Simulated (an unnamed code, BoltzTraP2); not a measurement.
# Strain and the band edges of GeF2 (invented, started as CdI2)

What does a small strain do to the gap and valleys of GeF2 (invented, started as CdI2)? The cell was relaxed beforehand at this level; its volume lies 6.6 % over that of the starting entry.

Calculated with the unnamed code; DFT LDA, scalar-relativistic, plane waves, PAW.

**1. Starting point**

The structure is trigonal, space group P-3m1 (No. 164). Conventional cell: a = 3.526 Å, b = 3.526 Å, c = 3.848 Å, α = 90.00°, β = 90.00°, γ = 120.00°. Nearest to Ge lie 6 F at 2.24 Å. Nearest to F lie 3 Ge at 2.24 Å. Farther neighbours and most contacts between anions are not listed.

As a file:

```cif
data_structure
_symmetry_space_group_name_H-M 'P 1'
_symmetry_Int_Tables_number 1
_cell_length_a 3.5257
_cell_length_b 3.5257
_cell_length_c 3.8477
_cell_angle_alpha 90.000
_cell_angle_beta 90.000
_cell_angle_gamma 120.000
_cell_volume 41.42
loop_
_atom_site_label
_atom_site_type_symbol
_atom_site_fract_x
_atom_site_fract_y
_atom_site_fract_z
_atom_site_occupancy
Ge1 Ge 0.00000 0.00000 0.00000 1
F2 F 0.33333 0.66667 0.24024 1
F3 F 0.66667 0.33333 0.75976 1
```

**2. Tighter thresholds**

The runs that follow take small differences, which need a base closer to rest than an ordinary relaxation gives.

input.yaml reads:

```yaml
crystal:
  lattice:
    - [3.5257082084, 0.0, 0.0]
    - [-1.7628541042, 3.0533528748, 0.0]
    - [0.0, 0.0, 3.8477103226]
  atoms:
    - { symbol: Ge, position: [0.0, 0.0, 0.0] }
    - { symbol: F, position: [0.3333333333, 0.6666666667, 0.2402373707] }
    - { symbol: F, position: [0.6666666667, 0.3333333333, 0.7597626293] }
kpoints:
  mp_grid: { grid: [9, 9, 8] }
hamiltonian:
  xc: lda
scf:
  occupations: { method: fixed }
output:
  forces: true
  stress: true
  eigenvalues: true
  write_density: true
  write_potential: true
  elf: true
  volumetric_format: npy
relax:
  adjacent_minimum: "off"
  f_tol: 0.001
  max_steps: 60
  cell: { stress_tol: 0.01 }
```

Started as:

```
$ dft run input.yaml --threads 2 --pin off --max-ram 5120MiB --backend cpu --events-out ev --progress --plain --runs-dir out
```

Numbers of over 12 decimals in the logs are rounded to 6 here.

The program printed:

```text
Engine: dft, aarch64-unknown-linux-gnu
Pseudopotentials: kind: paw
Pseudopotential: Ge, paw, valence charge 14, recommended cutoff 420 eV (normal), Ge.paw
Pseudopotential: F, paw, valence charge 7, recommended cutoff 420 eV (normal), F.paw
Functional definition: SPW92
  exchange = slater_x
  correlation = pw_c
Crystal: 3 atoms, lattice volume = 41.421 Å³
Basis set: ecut = 420 eV, 799 PW (Γ)
[...]
F+E_penalty+E_count = -5803.05232663 eV   max|allowed force component| = 9.641e-5 eV/Å   (the final SCF, on the basis selected at the relaxed cell)
  cell:  # Å, volume = 41.3742 Å³
    - [3.526282, 0, 0]
    - [-1.763141, 3.053850, -1.4737458459832284e-19]
    - [0, -1.857154196383159e-19, 3.842065]
  atoms:
    - { symbol: Ge, position: [0, 0, 0] }
    - { symbol: F, position: [0.333333, 0.666667, 0.240420] }
    - { symbol: F, position: [0.666667, 0.333333, 0.759580] }
[key lines of the parts left out:]
SCF converged after 5 iterations
Free energy (F): -5803.052327 eV
Fermi energy:    4.994239 eV
P = ⅓ Tr σ = -0.0037 GPa (-0.037 kbar)
```

Run time: 10 s. Hardware: 2 threads of Arm Neoverse V1, shared host; peak memory 0.35 GiB.

The steps of the relaxation:

```tsv
step	energy less that of the first step (eV)	largest force component (eV/Å)	pressure (GPa)	volume (Å³)
1	0.0000	0.0004	-0.01	41.42
2	-0.0001	0.0003	0.00	41.40
3	-0.0002	0.0002	0.00	41.39
4*	-0.0001	0.0002	-0.01	41.39
5	-0.0002	0.0001	0.00	41.37
6*	-0.0001	0.0001	0.00	41.37
```

Relaxation steps marked * repeat the geometry before them on a plane-wave basis chosen anew for their cell, so energy and pressure can jump there.

Forces are held to the 12 operations that the run works with; a distortion that breaks them can't arise in this run.

```tsv
conventional cell, symmetrised	before	after	change
a (Å)	3.526	3.526	+0.0 %
b (Å)	3.526	3.526	+0.0 %
c (Å)	3.848	3.842	-0.1 %
volume (Å³/atom)	13.81	13.79	-0.1 %
```

The relaxed structure:

```xyz
3
Lattice="3.5263 0.0000 0.0000 -1.7631 3.0539 0.0000 0.0000 0.0000 3.8421" Properties=species:S:1:pos:R:3 pbc="T T T"
Ge    0.0000    0.0000    0.0000
F     0.0000    2.0359    0.9237
F     1.7631    1.0180    2.9184
```

This step gave:

| Quantity | Value |
| --- | --- |
| free energy | -5803.0523 eV |
| pressure | -0.003658 GPa |
| energy per atom | -1934.3508 eV |
| volume per atom | 13.79 Å³ |
| VBM k | 0.3333, 0.3333, -0.5 |
| CBM k | 0, 0, -0.5 |
| gap on the ground-state mesh | 1.695 eV |
| direct gap on the ground-state mesh | 3.108 eV |

**3. Curvature at the band edges**

Central differences along 13 directions give the curvature at each extremum. Two step lengths are used, which the caption names.

input.yaml reads:

```yaml
crystal:
  lattice:
    - [3.5262823959, 0.0, 0.0]
    - [-1.7631411979, 3.0538501357, 0.0]
    - [0.0, 0.0, 3.8420653674]
  atoms:
    - { symbol: Ge, position: [0.0, 0.0, 0.0] }
    - { symbol: F, position: [0.3333333333, 0.6666666667, 0.2404196926] }
    - { symbol: F, position: [0.6666666667, 0.3333333333, 0.7595803074] }
kpoints:
  mp_grid: { grid: [9, 9, 8] }
hamiltonian:
  xc: lda
scf:
  occupations: { method: gaussian, width: 0.01 }
  n_extra_bands: 9
output:
  eigenvalues: true
  eigenstates:
    kpoints:
      - [0.0, 0.0, -0.5]
      - [0.004489802, -0.002244901, -0.5]
      - [0.0, 0.003888283, -0.5]
      - [0.0, 0.0, -0.49510813]
      - [0.00317477, 0.001162046, -0.5]
      - [0.00317477, -0.004336816, -0.5]
      - [0.00317477, -0.001587385, -0.496540926]
      - [0.00317477, -0.001587385, -0.503459074]
      [... 98 more points cut here ...]
checkpoint:
  read: start.run
  write: ck
  compress: false
  write_wavefunctions: false
  write_every: 100000
```

The program printed:

```text
[...]
Crystal: 3 atoms, lattice volume = 41.374 Å³
Basis set: ecut = 420 eV, 799 PW (Γ)
Bands: 23, of which v1, the nominal top of the filled ones, is band 14 counted from 1 (13 counted from 0)
Symmetry: 12 space group operations
[...]
k-points: 81 of 648
[...]
--- Band table (eV; the first three rows and the last of 81) ---
  k-point 0: bands = [... 10 lower, 1.0500, 1.0500, 1.7017, 2.2782, 8.5953, 11.2805, 11.2805, 15.0934, ... 5 higher]
  k-point 1: bands = [... 10 lower, 1.0447, 1.0447, 1.4904, 2.5363, 8.2942, 11.2727, 11.2727, 15.6357, ... 5 higher]
  k-point 2: bands = [... 10 lower, 1.0262, 1.0262, 1.1906, 2.9773, 7.6239, 11.2555, 11.2555, 17.0350, ... 5 higher]
  k-point 80: bands = [... 10 lower, 0.0893, 2.0478, 2.0478, 4.9942, 8.7850, 10.8706, 10.8706, 15.9121, ... 5 higher]
[key lines of the parts left out:]
SCF converged after 2 iterations
Free energy (F): -5803.052327 eV
Fermi energy:    5.841849 eV
```

It took 3.1 s on 2 threads; peak memory 0.33 GiB.

Numbers from this step:

- gap: 1.695 eV
- least direct gap at the extrema: 3.108 eV

Principal masses from central differences at 0.008 and 0.03 1/Å; none where several bands meet, where no mass tensor could be fitted or where the gap at the point is too small for a parabola. Band extrema:

```tsv
band	point	k1	k2	k3	valleys in the zone	degeneracy	E - E_VBM (eV)	direct gap there (eV)	m1 (m_e)	m2 (m_e)	m3 (m_e)	DOS mass of one valley (m_e)	conductivity mass (m_e)	non-parabolicity (1/eV)
conduction	A	0	0	-0.5	1	1	1.695	3.108	0.528	1.11	1.11	0.866	0.812	-
valence	H	0.3333	0.3333	-0.5	2	1	0	3.791	1.08	1.08	4.55	1.74	1.45	-
```

The refined gap is 1.695 eV, within a few meV of the value on the ground-state mesh.

**4. Strained cell: uniform, +0.5 %**

Uniform scaling of the cell gives the volume potentials and the stiffness against it.

The cell differs from the one that the last finished run ended in (a 3.526 → 3.544 Å, b 3.526 → 3.544 Å, c 3.842 → 3.861 Å).

input.yaml reads:

```yaml
crystal:
  lattice:
    - [3.5439138078, 0.0, 0.0]
    - [-1.7719569039, 3.0691193864, 0.0]
    - [0.0, 0.0, 3.8612756942]
  atoms:
    - { symbol: Ge, position: [0.0, 0.0, 0.0] }
    - { symbol: F, position: [0.3333333333, 0.6666666667, 0.2404196926] }
    - { symbol: F, position: [0.6666666667, 0.3333333333, 0.7595803074] }
kpoints:
  mp_grid: { grid: [9, 9, 6] }
hamiltonian:
  xc: lda
scf:
  occupations: { method: gaussian, width: 0.01 }
  n_extra_bands: 6
output:
  forces: true
  stress: true
  eigenvalues: true
  eigenstates: { kpoints: [[0.0, 0.0, 0.5], [0.333333333, 0.333333333, 0.5]] }
  write_potential: true
  volumetric_format: npy
relax:
  adjacent_minimum: "off"
  f_tol: 0.002
  max_steps: 30
```

The program printed:

```text
[...]
k-point 61: bands = [... 10 lower, 0.0015, 1.8920, 1.8920, 4.7793, 8.5407, 10.6929, 10.6929, 15.6183, ... 2 higher]
--- Relaxed structure (3 steps of the walk, 3 accepted, 0 SCFs on fresh bases) ---
  F+E_penalty+E_count = -5803.05083812 eV   max|allowed force component| = 2.545e-4 eV/Å
  atoms:
    - { symbol: Ge, position: [0, 0, 0] }
    - { symbol: F, position: [0.333333, 0.666667, 0.236516] }
    - { symbol: F, position: [0.666667, 0.333333, 0.763484] }
[key lines of the parts left out:]
SCF converged after 5 iterations
Free energy (F): -5803.050838 eV
Fermi energy:    5.642295 eV
P = ⅓ Tr σ = -0.7719 GPa (-7.719 kbar)
```

Elapsed: 4.7 s, on 2 threads; peak memory 0.33 GiB.

Step by step:

```tsv
step	energy less that of the first step (eV)	largest force component (eV/Å)
1	0.0000	0.0742
2	-0.0011	0.0176
3	-0.0011	0.0003
```

The run keeps the 12 symmetry operations that it works with, so distortions that break them were not tested.

The atoms that moved most (Å):

```tsv
atom	dx	dy	dz	length
F3	0.000	0.000	0.015	0.015
F2	0.000	0.000	-0.015	0.015
```

The relaxed structure:

```xyz
3
Lattice="3.5439 0.0000 0.0000 -1.7720 3.0691 0.0000 0.0000 0.0000 3.8613" Properties=species:S:1:pos:R:3 pbc="T T T"
Ge    0.0000    0.0000    0.0000
F     0.0000    2.0461    0.9133
F     1.7720    1.0230    2.9480
```

From the run's Fermi level; bands 1 to 14 are filled. Levels at the listed points:

```tsv
k1	k2	k3	band 12 (eV)	band 13 (eV)	band 14 (eV)	band 15 (eV)	band 16 (eV)	band 17 (eV)
0	0	0.5	-4.854	-4.854	-2.305	0.863	5.369	5.369
0.3333	0.3333	0.5	-3.75	-3.75	-0.863	2.898	5.051	5.051
```

The pressure is -0.77 GPa.

From the first step to the last the energy fell by 0.001 eV, and the largest move was 0.015 Å (F3 and 1 other atom alike).

**5. Strained cell: uniform, -0.5 %**

The opposite sign, so that central differences cancel the even orders.

The cell differs from the one that the last finished run ended in (a 3.544 → 3.509 Å, b 3.544 → 3.509 Å, c 3.861 → 3.823 Å).

input.yaml, as its differences from that of step 4:

```diff
@@ -2,5 +2,5 @@
   lattice:
-    - [3.5439138078, 0.0, 0.0]
-    - [-1.7719569039, 3.0691193864, 0.0]
-    - [0.0, 0.0, 3.8612756942]
+    - [3.5086509839, 0.0, 0.0]
+    - [-1.7543254919, 3.038580885, 0.0]
+    - [0.0, 0.0, 3.8228550405]
   atoms:
```

The program printed:

```text
[...]
Crystal: 3 atoms, lattice volume = 40.757 Å³
Basis set: ecut = 420 eV, 799 PW (Γ)
Bands: 20, of which v1, the nominal top of the filled ones, is band 14 counted from 1 (13 counted from 0)
Symmetry: 12 space group operations
[...]
k-points: 62 of 486
[...]
k-point 61: bands = [... 10 lower, 0.1794, 2.2083, 2.2083, 5.2136, 9.0332, 11.0512, 11.0512, 16.2125, ... 2 higher]
--- Relaxed structure (3 steps of the walk, 3 accepted, 0 SCFs on fresh bases) ---
  F+E_penalty+E_count = -5803.05076265 eV   max|allowed force component| = 1.829e-4 eV/Å
  atoms:
    - { symbol: Ge, position: [0, 0, 0] }
    - { symbol: F, position: [0.333333, 0.666667, 0.244281] }
    - { symbol: F, position: [0.666667, 0.333333, 0.755719] }
[key lines of the parts left out:]
SCF converged after 5 iterations
Free energy (F): -5803.050763 eV
Fermi energy:    6.045951 eV
P = ⅓ Tr σ = 0.8297 GPa (8.297 kbar)
```

Elapsed: 4.6 s, on 2 threads; peak memory 0.33 GiB.

Step by step:

```tsv
step	energy less that of the first step (eV)	largest force component (eV/Å)
1	0.0000	0.0773
2	-0.0011	0.0209
3	-0.0011	0.0002
```

The run keeps the 12 symmetry operations that it works with, so distortions that break them were not tested.

The atoms that moved most (Å):

```tsv
atom	dx	dy	dz	length
F2	0.000	0.000	0.015	0.015
F3	0.000	0.000	-0.015	0.015
```

The relaxed structure:

```cif
data_structure
_symmetry_space_group_name_H-M 'P 1'
_symmetry_Int_Tables_number 1
_cell_length_a 3.5087
_cell_length_b 3.5087
_cell_length_c 3.8229
_cell_angle_alpha 90.000
_cell_angle_beta 90.000
_cell_angle_gamma 120.000
_cell_volume 40.76
loop_
_atom_site_label
_atom_site_type_symbol
_atom_site_fract_x
_atom_site_fract_y
_atom_site_fract_z
_atom_site_occupancy
Ge1 Ge 0.00000 0.00000 0.00000 1
F2 F 0.33333 0.66667 0.24428 1
F3 F 0.66667 0.33333 0.75572 1
```

From the run's Fermi level; bands 1 to 14 are filled. Levels at the listed points:

```tsv
k1	k2	k3	band 12 (eV)	band 13 (eV)	band 14 (eV)	band 15 (eV)	band 16 (eV)	band 17 (eV)
0	0	0.5	-4.915	-4.915	-2.214	0.8323	5.419	5.419
0.3333	0.3333	0.5	-3.838	-3.838	-0.8323	2.987	5.005	5.005
```

The pressure is 0.83 GPa.

First to last step the energy falls by 0.001 eV; the largest move, 0.015 Å, is that of F2 and 1 other atom alike.

**6. Strained cell: along x, +0.5 %**

A stretch along x gives the potentials and stresses for that axis.

The cell differs from the one that the last finished run ended in (a 3.509 → 3.544 Å, b 3.509 → 3.531 Å, c 3.823 → 3.842 Å).

input.yaml, as its differences from that of step 5:

```diff
@@ -2,5 +2,5 @@
   lattice:
-    - [3.5086509839, 0.0, 0.0]
-    - [-1.7543254919, 3.038580885, 0.0]
-    - [0.0, 0.0, 3.8228550405]
+    - [3.5439138078, 0.0, 0.0]
+    - [-1.7719569039, 3.0538501357, 0.0]
+    - [0.0, 0.0, 3.8420653674]
   atoms:
```

The program printed:

```text
[...]
Crystal: 3 atoms, lattice volume = 41.581 Å³
Basis set: ecut = 420 eV, 807 PW (Γ)
Bands: 20, of which v1, the nominal top of the filled ones, is band 14 counted from 1 (13 counted from 0)
Symmetry: 4 space group operations
[...]
k-points: 140 of 486
[...]
k-point 139: bands = [... 10 lower, 0.5120, 1.8119, 1.8315, 4.4344, 8.0600, 10.4567, 11.6464, 15.2014, ... 2 higher]
--- Relaxed structure (3 steps of the walk, 3 accepted, 0 SCFs on fresh bases) ---
  F+E_penalty+E_count = -5803.05196145 eV   max|allowed force component| = 5.402e-4 eV/Å
  atoms:
    - { symbol: Ge, position: [0.0, 0.0, 0.0] }
    - { symbol: F, position: [0.333428, 0.666857, 0.238904] }
    - { symbol: F, position: [0.666572, 0.333143, 0.761096] }
[key lines of the parts left out:]
SCF converged after 5 iterations
Free energy (F): -5803.051961 eV
Fermi energy:    5.769619 eV
P = ⅓ Tr σ = -0.3444 GPa (-3.444 kbar)
```

The job ended after 9.6 s (2 threads; peak memory 0.37 GiB; 19 s of CPU time).

The steps of the relaxation:

```tsv
step	energy less that of the first step (eV)	largest force component (eV/Å)
1	0.0000	0.0291
2	-0.0002	0.0072
3	-0.0002	0.0005
```

Forces are held to the 4 operations that the run works with; a distortion that breaks them can't arise in this run.

The relaxed structure:

```xyz
3
Lattice="3.5439 0.0000 0.0000 -1.7720 3.0539 0.0000 0.0000 0.0000 3.8421" Properties=species:S:1:pos:R:3 pbc="T T T"
Ge    0.0000    0.0000    0.0000
F     0.0000    2.0365    0.9179
F     1.7720    1.0174    2.9242
```

From the run's Fermi level; bands 1 to 14 are filled. Levels at the listed points:

```tsv
k1	k2	k3	band 12 (eV)	band 13 (eV)	band 14 (eV)	band 15 (eV)	band 16 (eV)	band 17 (eV)
0	0	0.5	-4.871	-4.865	-2.274	0.8516	5.362	5.404
0.3333	0.3333	0.5	-3.772	-3.766	-0.8517	2.91	5.045	5.046
```

**7. Strained cell: along x, -0.5 %**

The same strain reversed: the difference of the two runs gives the linear term.

The cell differs from the one that the last finished run ended in (a 3.544 → 3.509 Å, b 3.531 → 3.522 Å, γ 120.1 → 119.9°).

input.yaml, as its differences from that of step 6:

```diff
@@ -2,4 +2,4 @@
   lattice:
-    - [3.5439138078, 0.0, 0.0]
-    - [-1.7719569039, 3.0538501357, 0.0]
+    - [3.5086509839, 0.0, 0.0]
+    - [-1.7543254919, 3.0538501357, 0.0]
     - [0.0, 0.0, 3.8420653674]
```

The program printed:

```text
[...]
Crystal: 3 atoms, lattice volume = 41.167 Å³
Basis set: ecut = 420 eV, 799 PW (Γ)
Bands: 20, of which v1, the nominal top of the filled ones, is band 14 counted from 1 (13 counted from 0)
Symmetry: 4 space group operations
[...]
k-points: 140 of 486
[...]
k-point 139: bands = [... 10 lower, 0.5869, 1.8951, 1.9199, 4.5692, 8.2435, 10.5672, 11.7923, 15.3481, ... 2 higher]
--- Relaxed structure (3 steps of the walk, 3 accepted, 0 SCFs on fresh bases) ---
  F+E_penalty+E_count = -5803.05201107 eV   max|allowed force component| = 7.125e-4 eV/Å
  atoms:
    - { symbol: Ge, position: [0, 0, 0.0] }
    - { symbol: F, position: [0.333225, 0.666450, 0.241928] }
    - { symbol: F, position: [0.666775, 0.333550, 0.758072] }
[key lines of the parts left out:]
SCF converged after 5 iterations
Free energy (F): -5803.052011 eV
Fermi energy:    5.914773 eV
P = ⅓ Tr σ = 0.3473 GPa (3.473 kbar)
```

Elapsed: 9.4 s, on 2 threads; peak memory 0.37 GiB; 18 s of CPU time.

The steps of the relaxation:

```tsv
step	energy less that of the first step (eV)	largest force component (eV/Å)
1	0.0000	0.0299
2	-0.0002	0.0077
3	-0.0002	0.0007
```

The run keeps the 4 symmetry operations that it works with, so distortions that break them were not tested.

Final coordinates:

```xyz
3
Lattice="3.5087 0.0000 0.0000 -1.7543 3.0539 0.0000 0.0000 0.0000 3.8421" Properties=species:S:1:pos:R:3 pbc="T T T"
Ge    0.0000    0.0000    0.0000
F     0.0000    2.0352    0.9295
F     1.7543    1.0186    2.9126
```

From the run's Fermi level; bands 1 to 14 are filled. Levels at the listed points:

```tsv
k1	k2	k3	band 12 (eV)	band 13 (eV)	band 14 (eV)	band 15 (eV)	band 16 (eV)	band 17 (eV)
0	0	0.5	-4.903	-4.896	-2.246	0.8436	5.384	5.426
0.3333	0.3333	0.5	-3.822	-3.816	-0.8436	2.976	5.01	5.013
```

From the first step to the last the energy fell by 0.000 eV, and the largest move was 0.006 Å (F2 and 1 other atom alike).

[end of part 1 of 2]

[Launcher and loader lines and one remark on files are left out of these logs.]

[Logs are printed without paths, hosts, clocks, repeated set-up lines and the standing remarks that a program may print on its own settings, such as how far it seeks lower states.]

[Hosts, paths, dates, database ids (printed as entryN), source tags and the programs' standing remarks are cut or masked in the printed files.]
